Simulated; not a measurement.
# Charge state 0 of V_Ga-O_N in GaN (F-43m), part 2 of 2

Wanted: the geometry of V_Ga-O_N at charge 0 in GaN (F-43m), and the states that it brings. We take a cell of 54 host atoms with 1 site emptied and O put on another atom's site.

Plane-wave PAW DFT, r2SCAN; relaxation and single points of a defect supercell.

So far: The structure; Relaxing the atoms, r2SCAN.

## (3) Single point

Level of this step: plane-wave PAW DFT, r2SCAN; single point of a neutral defect supercell on the structure relaxed with r2SCAN; PAW set soft_1.

This run also reports how far each state near the gap is spread, and the spin density at the nuclei.

File q0_M2.point/input.yaml:

```yaml
crystal:
  checkpoint: "../q0_M2.relax.run"
  host: checkpoint
basis:
  ecutwfc: 500
  xc_grid: 2
hamiltonian:
  xc: r2scan
  pseudopotentials: { kind: paw, paw: { folder: soft_1 } }
kpoints:
  mp_grid: { grid: [2, 2, 2], shift: [0.5, 0.5, 0.5] }
magnetization:
  spin_polarized: true
  initial_magnetization: 2
  spin_locking: { lock_magnetization: hard }
scf:
  occupations: { method: fixed }
  max_iter: 100
output:
  forces: true
  eigenvalues: true
  charged_corrections:
    epsilon: 6.0
    static_epsilon: 10.56
    defect_position: [0.375, 0.541667, 0.708333]
  eigenstates: { localisation: true }
  populations: true
  efg: {}
  band_densities: [{ bands: [v1, v1] }, { bands: [c1, c1] }]
  write_density: true
  write_potential: true
  volumetric_format: npy
checkpoint:
  read: "../q0_M2.relax.run"
  write: "../q0_M2.point.run"
  compress: false
  write_wavefunctions: false
  write_every: 100000
```

Launch:

```bash
dft run input.yaml --threads 4 --pin off --max-ram 15073MiB --backend cpu --events-out ev --progress --plain --runs-dir out
```

Numbers of over 12 decimals in the logs are rounded to 6 here.

Log:

```text
[...]
crystal.checkpoint: the structure is that of <dir>, a `relax` run, at its step 6: its result, under r2scan at a charge of 0 e; 53 atoms read, 0 with a starting moment; crystal.structure_sha256 for this input is
[...]
Crystal: 53 atoms, lattice volume = 614.353 Å³
Basis set: ecut = 500 eV, 15593 PW (Γ), exchange–correlation on 144×144×144 points (8 copies of the dense FFT grid, shifted against one another)
Bands: 291, of which v1, the nominal top of the filled ones, is band 237 counted from 1 (236 counted from 0)
Symmetry: 1 space group operations
[...]
k-points: 4 of 8 (time reversal used)
[...]
Stability of the state it starts from, as read at its close in the collinear treatment: not read, because the mixer in use, unlike msr1, does not test its closes by its own steps (another_mixer); its run was given moments
Starting moments: Σ|m| = 2 μB on 53 of 53 sites; this step starts from the density that it was given
[...]
SCF iter   1: F=—  HF=-109149.891624 eV  |F-HF|=—  |Δ(HF+E_count)|=         —  Δρ=1.46e-6 (↑1.41e-6 ↓1.46e-6)  dr2=4.53e-8  dr2_τ=1.98e-10  dr2_m=1.23e-10  M=2.000 μB ∫|m|=2.373 μB  β_m=1.20  ethr=3.03e-11  ⟨swp⟩=3.0  Hψ=5738  notcnv=0
[...]
SCF iter   2: F=-109149.891624 eV  HF=-109149.891624 eV  |F-HF|=2.91e-11  |Δ(HF+E_count)|=   1.11e-9  Δρ=1.08e-6 (↑1.05e-6 ↓1.08e-6)  dr2=2.53e-8  dr2_τ=1.29e-10  dr2_m=1.24e-10  M=2.000 μB ∫|m|=2.373 μB  ethr=9.56e-12  ⟨swp⟩=6.0  Hψ=10393  notcnv=0
SCF 1 converged in 2 iterations: F = -109149.891624 eV  dr2 = 2.53e-8
[...]
this state was not tested for a lower state beside it, because the mixer in use, unlike msr1, does not test its closes by its own steps (another_mixer; see scf.mixing.algorithm and scf.lower_state_search)
SCF converged after 2 iterations
Magnetization: 2.0000 μB (238.0000 up, 236.0000 down)
Absolute magnetization: 2.3752 μB (∫|ρ↑−ρ↓|, with the PAW one-centre terms)
[...]
Per-site moments (μB) at R_I (Å): [(8.151277816725932e-5, 0.803018), (0.000853341, 0.802623), (0.000100405, 0.803216), [... 50 left out ...]
Free energy (F): -109149.891624 eV
[...]
Internal energy: -109149.891624 eV  (E = F + TS)
E sigma→0 (E₀):  -109149.891624 eV
Fermi energy:    9.282701 (↑ 8.850042, ↓ 9.282701) eV
[...]
--- Forces (eV/Å), atoms counted from 1 ---
  atom   1  Ga     0.00307703    -0.00153440    -0.00336255
  atom   2  N     -0.00089826     0.00006875     0.00026680
  [... 15 atoms left out ...]
  atom  18  N     -0.00280746     0.00214815    -0.00255437
  [... 6 atoms left out ...]
  atom  25  Ga     0.00059829     0.00883558     0.00005142
  [... 3 atoms left out ...]
  atom  29  Ga    -0.00882566    -0.00238271     0.00386238
  atom  30  O      0.00112974    -0.00207982     0.00069141
  atom  31  Ga    -0.00135150     0.00485829     0.00167186
  [... 2 atoms left out ...]
  atom  34  N      0.00164714     0.00013099    -0.00249482
  atom  35  N     -0.00030680    -0.00329234    -0.00089524
  [... 10 atoms left out ...]
  atom  46  Ga    -0.00258360    -0.00001995     0.00214683
  atom  47  N     -0.00155260     0.00161992     0.00110999
  [... 4 atoms left out ...]
  atom  52  Ga     0.00323465    -0.00352684     0.00444691
  [... 1 atom left out ...]
  max |Σ_I F_I| component: 3.87e-3 eV/Å
--- PAW observables at the nuclei: V_zz in 10²¹ V/m², potentials from the cell's mean, atoms counted from 1 ---
  [... 34 lines on atoms farther from the defect left out ...]
  atom  18  N  V_zz =    +4.558140   η = 0.0237   by run symmetry: allowed
            electrostatic potential = -517.250349 V   contact ρ = 1414.173879 e/Å³   contact ρ_s (e/Å³): all electrons +0.879632, valence +1.572275
  [... 12 lines on atoms farther from the defect left out ...]
  atom  25  Ga V_zz =    +5.485324   η = 0.1623   by run symmetry: allowed
[...]
atom  29  Ga V_zz =    +5.630572   η = 0.2729   by run symmetry: allowed
[...]
atom  30  O  V_zz =    -9.288644   η = 0.0028   by run symmetry: allowed
[...]
atom  31  Ga V_zz =    -3.837341   η = 0.4150   by run symmetry: allowed
[...]
atom  34  N  V_zz =    +4.752604   η = 0.0235   by run symmetry: allowed
[...]
atom  35  N  V_zz =    +1.849353   η = 0.1693   by run symmetry: allowed
[...]
atom  46  Ga V_zz =    +5.499178   η = 0.1703   by run symmetry: allowed
[...]
atom  47  N  V_zz =    +0.553000   η = 0.4147   by run symmetry: allowed
[...]
atom  52  Ga V_zz =    -3.809418   η = 0.4175   by run symmetry: allowed
[...]
--- Band table (eV; the first three rows and the last of 8) ---
[...]
[... further k-points left out ...]
--- Löwdin populations: 53 sites ---
  site symbol       q [e]    m [muB]
     0     Ga     12.1605     0.0004
     1      N      5.8055     0.0012
  [... 15 atoms left out ...]
    17      N      5.6316     0.6852
  [... 6 atoms left out ...]
    24     Ga     12.0898    -0.0014
  [... 3 atoms left out ...]
    28     Ga     12.0900    -0.0017
    29      O      6.7031     0.0101
    30     Ga     12.1638    -0.0199
  [... 2 atoms left out ...]
    33      N      5.6260     0.7001
    34      N      5.7076     0.4806
  [... 10 atoms left out ...]
    45     Ga     12.0897    -0.0014
    46      N      5.8068    -0.0002
  [... 4 atoms left out ...]
    51     Ga     12.1638    -0.0200
  [... 1 atom left out ...]
  spilling = 0.001763 (of n_electrons = 474.000000)
--- Band densities, each state counted as filled ---
  window                                       electrons  max residual (eV)  cut levels
  bands: [v1, v1]                    1.000000 + 1.000000             2.9e-5           0
  bands: [c1, c1]                    1.000000 + 1.000000             2.9e-5           0
```

The job ended after 2.1 min (4 threads of Arm Neoverse V2, shared host; peak memory 4.7 GiB; 7.8 min of CPU time).

From eigenstates.tsv, first k-point; energies on the run's zero. The participation number counts the atoms that a state is spread over, of 53; bands count from 0.

```tsv
spin	band	energy (eV)	occupation	participation	largest share on	share
down	230	8.233	1.00	28.1	N20	0.07
down	231	8.423	1.00	30.5	N35	0.08
down	232	8.427	1.00	30.1	N35	0.07
down	233	8.811	1.00	29.3	N35	0.06
down	234	8.813	1.00	28.8	N35	0.06
down	235	9.184	1.00	8.1	N35	0.27
down	236	9.954	0.00	4.8	N35	0.39
down	237	10.318	0.00	3.8	N34	0.37
down	238	11.880	0.00	51.4	N8	0.02
down	239	13.614	0.00	49.0	Ga29	0.03
down	240	13.676	0.00	45.2	Ga25	0.04
up	232	8.223	1.00	23.5	N18	0.10
up	233	8.403	1.00	33.9	N35	0.07
up	234	8.434	1.00	27.8	N34	0.07
up	235	8.498	1.00	5.0	N35	0.42
up	236	8.848	1.00	32.5	N32	0.04
up	237	8.850	1.00	34.0	N37	0.04
up	238	11.822	0.00	51.6	N12	0.02
up	239	13.583	0.00	50.3	Ga29	0.03
up	240	13.643	0.00	44.0	Ga25	0.05
up	241	13.749	0.00	47.9	Ga42	0.04
up	242	13.765	0.00	48.6	Ga27	0.03
```

Under r2SCAN at the first k-point of a 2×2×2 shifted mesh, the highest filled state is spin down, spread over 8 of 53 atoms, and the lowest empty one, 0.77 eV above it, is spin down, spread over 5 of 53 atoms.

Löwdin populations of the atoms near the centre, and their excess over far atoms of the same element, which can also hold differences between inequivalent host sites (the log counts sites from 0):

```tsv
atom	distance from the centre (Å)	electrons	excess
O30	1.18	6.703	-
Ga46	2.47	12.090	-0.072
Ga25	2.47	12.090	-0.072
Ga29	2.48	12.090	-0.071
N35	2.58	5.708	-0.096
N18	2.64	5.632	-0.172
N34	2.64	5.626	-0.177
Ga52	3.29	12.164	0.002
```

The largest moments in the atoms' spheres: N34 0.49, N18 0.48, N35 0.34, N53 0.07, N32 0.07, N49 0.07 μB.

Contact couplings A = (2/3) μ0 ge μB gN μN ρs / (2S h), for each element's most abundant magnetic isotope:

```tsv
atom	isotope	distance from the centre (Å)	contact spin density (e/Å³)	A (MHz)
Ga33	69Ga	3.32	-0.737	-58.8
Ga17	69Ga	3.32	-0.735	-58.6
Ga50	69Ga	3.32	-0.690	-55.0
Ga13	69Ga	3.32	-0.682	-54.4
Ga21	69Ga	4.02	-0.630	-50.2
Ga5	69Ga	4.02	-0.623	-49.7
Ga52	69Ga	3.29	-0.603	-48.1
Ga31	69Ga	3.30	-0.598	-47.7
Ga23	69Ga	4.00	-0.487	-38.8
N34	14N	2.64	0.891	21.3
```

Spin density in the bc plane at fractional x = 0.375, through the centre, with atoms of Ga and N and O within 0.45 Å of it.

Values in e/Å³, 13 rows by 16 columns, each cell a mean:
```
 0.00  0.00  0.00  0.00  0.00  0.00  0.00  0.00  0.00  0.00  0.00  0.00  0.00  0.00  0.00  0.00
 0.00  0.00  0.00  0.00  0.00  0.00  0.00  0.00  0.00  0.00  0.00  0.00  0.02  0.01  0.00  0.00
 0.01  0.01  0.01  0.00  0.00  0.00  0.00  0.00  0.00  0.00  0.02  0.13  0.12  0.04  0.01  0.00
 0.00  0.01  0.00  0.00  0.00  0.00  0.00  0.00  0.00  0.00  0.01  0.08  0.25  0.04  0.00  0.00
 0.00  0.00  0.00  0.00  0.00  0.00  0.00  0.00  0.00  0.00  0.00  0.00  0.02  0.02  0.00  0.00
 0.00  0.00  0.00  0.00  0.00  0.00  0.00  0.00  0.00  0.00  0.01  0.02  0.01  0.00  0.00  0.00
 0.00  0.00  0.00  0.00  0.00  0.00  0.00  0.00  0.00  0.00  0.02  0.18  0.20  0.02  0.00  0.00
 0.00  0.00  0.00  0.00  0.00  0.00  0.00  0.00  0.00  0.00  0.00  0.07  0.27  0.05 -0.01  0.00
 0.00  0.00  0.00  0.00  0.00  0.00  0.00  0.00  0.00  0.00  0.00  0.00  0.06  0.07  0.00  0.00
 0.00  0.00  0.00  0.00  0.00  0.00  0.00  0.00  0.00  0.00  0.00  0.00  0.00  0.02  0.01  0.00
 0.01  0.01  0.00  0.00  0.00  0.00  0.00  0.00  0.00  0.00  0.00  0.02  0.02  0.00  0.00  0.00
 0.01  0.02  0.00  0.00  0.00  0.00  0.00  0.00  0.00  0.00  0.00  0.02  0.04  0.01  0.00  0.00
 0.00  0.00  0.01  0.00  0.00  0.00  0.00  0.00  0.00  0.00  0.00  0.01  0.03  0.01  0.00  0.00
```
Columns run along b (9.5 Å), rows up along c (9.5 Å). Atoms in or near the plane, at fractional coordinates: Ga at (0.00, 0.00), N at (0.08, 0.08), Ga at (0.00, 0.33), N at (0.08, 0.42), Ga at (0.00, 0.67), N at (0.08, 0.75), Ga at (0.33, 0.00), N at (0.42, 0.08), Ga at (0.33, 0.33), N at (0.42, 0.42), Ga at (0.33, 0.67), O at (0.39, 0.76), Ga at (0.67, 0.00), N at (0.75, 0.08) and more.

Electrostatic potential energy in the bc plane at fractional x = 0.375, through the centre, with atoms of Ga and N and O within 0.45 Å of it. With pseudopotentials it is smooth inside the atoms' cores, unlike the true potential.

Values in eV, 13 rows by 16 columns, each cell a mean:
```
 24   3  11   9   8  26   5   9  11   5  24  16   5  12   6  16
  3   3  11  12  10   4   1  10  13  12   7   2   5  12  12   8
  0 -21  -1   9   8   1 -21   1  15  15  14  -3 -21   3   9   9
  4 -12 -12   2  10   7  -7  -2  15  16  16  13  -7  -4   2  13
 25   3  10   6  16  32   5  10  15  16  16  16  15  12   5  26
  6   3  11  12   7   6   2   9  13  15  15  15  15  14  11   6
  2 -10   7  11  11   7 -12   1  11  12  13   8   6  13  11  11
  1 -22 -15   4   4   4 -14 -23   3   3   6  -2 -24  -3   3   5
 20   3   5   4  20  28   4   5   6  10  32   9  -1   1   3  28
 14   2  10  11   5  15   4   8  12   6  12   9   5  12   9   7
  3   0  10  12  11   7  -2   8  12  12   9  -1   4  12  12  11
  0 -26  -9   6   4   5 -21 -19   7   5   7 -11 -25   1   5   5
 10  -2  -4   2  19  18   0  -6   3   9  21   4  -5   2   3  24
```
Columns run along b (9.5 Å; values clipped at the 3rd and 97th percentile), rows up along c (9.5 Å). Atoms in or near the plane, at fractional coordinates: Ga at (0.00, 0.00), N at (0.08, 0.08), Ga at (0.00, 0.33), N at (0.08, 0.42), Ga at (0.00, 0.67), N at (0.08, 0.75), Ga at (0.33, 0.00), N at (0.42, 0.08), Ga at (0.33, 0.33), N at (0.42, 0.42), Ga at (0.33, 0.67), O at (0.39, 0.76), Ga at (0.67, 0.00), N at (0.75, 0.08) and more.

Valence density in the bc plane at fractional x = 0.375, through the centre, with atoms of Ga and N and O within 0.45 Å of it. It is the smooth field of the valence electrons, not physical close to the nuclei.

Values in units of 1e0 e/Å³, 13 rows by 16 columns, each cell a mean:
```
4.9 0.5 0.2 0.2 1.4 6.0 1.0 0.2 0.2 0.6 6.1 2.5 0.3 0.2 0.3 3.7
0.8 0.6 0.2 0.1 0.2 0.7 0.8 0.2 0.1 0.1 0.4 0.9 0.6 0.2 0.1 0.3
1.1 2.4 1.1 0.3 0.2 1.1 3.1 1.2 0.1 0.0 0.2 1.3 2.3 0.9 0.2 0.3
1.0 1.8 1.8 0.7 1.7 1.4 1.6 1.5 0.3 0.0 0.0 0.4 1.5 1.4 0.8 2.1
5.3 0.5 0.4 0.4 3.3 8.2 0.9 0.3 0.1 0.0 0.0 0.0 0.1 0.3 0.5 6.4
1.2 0.5 0.1 0.1 0.3 1.1 0.7 0.2 0.1 0.0 0.1 0.1 0.1 0.0 0.1 0.5
1.0 1.7 0.6 0.1 0.2 0.7 1.8 1.0 0.2 0.1 0.2 0.6 0.6 0.2 0.1 0.2
0.9 2.5 2.0 0.6 0.7 0.7 1.9 2.4 0.8 0.6 0.7 1.2 2.5 1.3 0.5 0.8
4.4 0.7 0.8 0.6 3.6 7.4 0.9 0.7 0.6 1.5 8.0 1.7 1.0 1.0 0.8 6.2
2.5 0.5 0.2 0.1 0.6 2.9 0.9 0.2 0.1 0.3 2.1 1.5 0.3 0.2 0.2 1.1
0.8 1.0 0.3 0.1 0.2 0.6 1.1 0.5 0.1 0.1 0.4 1.1 0.8 0.2 0.1 0.2
1.0 2.7 1.6 0.4 0.4 0.7 2.3 2.2 0.6 0.3 0.4 1.7 2.7 1.0 0.3 0.4
2.2 1.1 1.3 0.7 3.3 4.2 1.0 1.4 0.8 1.5 4.7 1.0 1.3 1.0 0.9 5.2
```
Columns run along b (9.5 Å), rows up along c (9.5 Å). Atoms in or near the plane, at fractional coordinates: Ga at (0.00, 0.00), N at (0.08, 0.08), Ga at (0.00, 0.33), N at (0.08, 0.42), Ga at (0.00, 0.67), N at (0.08, 0.75), Ga at (0.33, 0.00), N at (0.42, 0.08), Ga at (0.33, 0.33), N at (0.42, 0.42), Ga at (0.33, 0.67), O at (0.39, 0.76), Ga at (0.67, 0.00), N at (0.75, 0.08) and more.

## (4) Results

```yaml
charge: 0
total_moment: 2.00 μB, locked in the input
energy_gained_in_the_first_finished_relaxation_of_this_state_as_set_up: 1.76 eV, from the randomly displaced start
largest_displacement_from_the_ideal_sites: 0.20 Å
atoms_nearest_to_the_centre: O 1.18, Ga 2.47, Ga 2.47, Ga 2.48, N 2.58, N 2.64, N 2.64 Å
highest_filled_state_at_the_first_k_point: spin down, spread over 8 of 53 atoms
lowest_empty_state_at_the_first_k_point: 0.77 eV above it, spin down, spread over 5 of 53 atoms
largest_moment_in_an_atom_s_sphere: 0.49 μB on N34; 1 other comes within a tenth of that
largest_contact_hyperfine_coupling: -59 MHz (69Ga, Ga33)
```

What this shows: At charge 0 the cell relaxes by 1.76 eV from its start (a figure that depends in part on that start) in its first finished relaxation; after the last one (r2SCAN) atoms stand up to 0.20 Å from the ideal sites; at the first k-point the highest filled state is spread over 8 of 53 atoms and the lowest empty one lies 0.77 eV above it. The energy fell by 1.763 eV from the randomly displaced start; against the sites as typed, N34 ends farthest off, by 0.20 Å, once the mean shift is taken out. Keep in mind: r2SCAN makes the gap too small and tends to spread out bound carriers.

[Logs are printed without paths, hosts, clocks, repeated set-up lines and the standing remarks that a program may print on its own settings, such as how far it seeks lower states.]

[Hosts, paths, dates, database ids (printed as entryN), source tags and the programs' standing remarks are cut or masked in the printed files.]

[A defect's name tells the site on which it was built; relaxed atoms can leave that site.]

[For some hosts the program warned that the k-mesh of the response run may be too coarse for force constants and the static dielectric constant; such warnings are not shown here.]
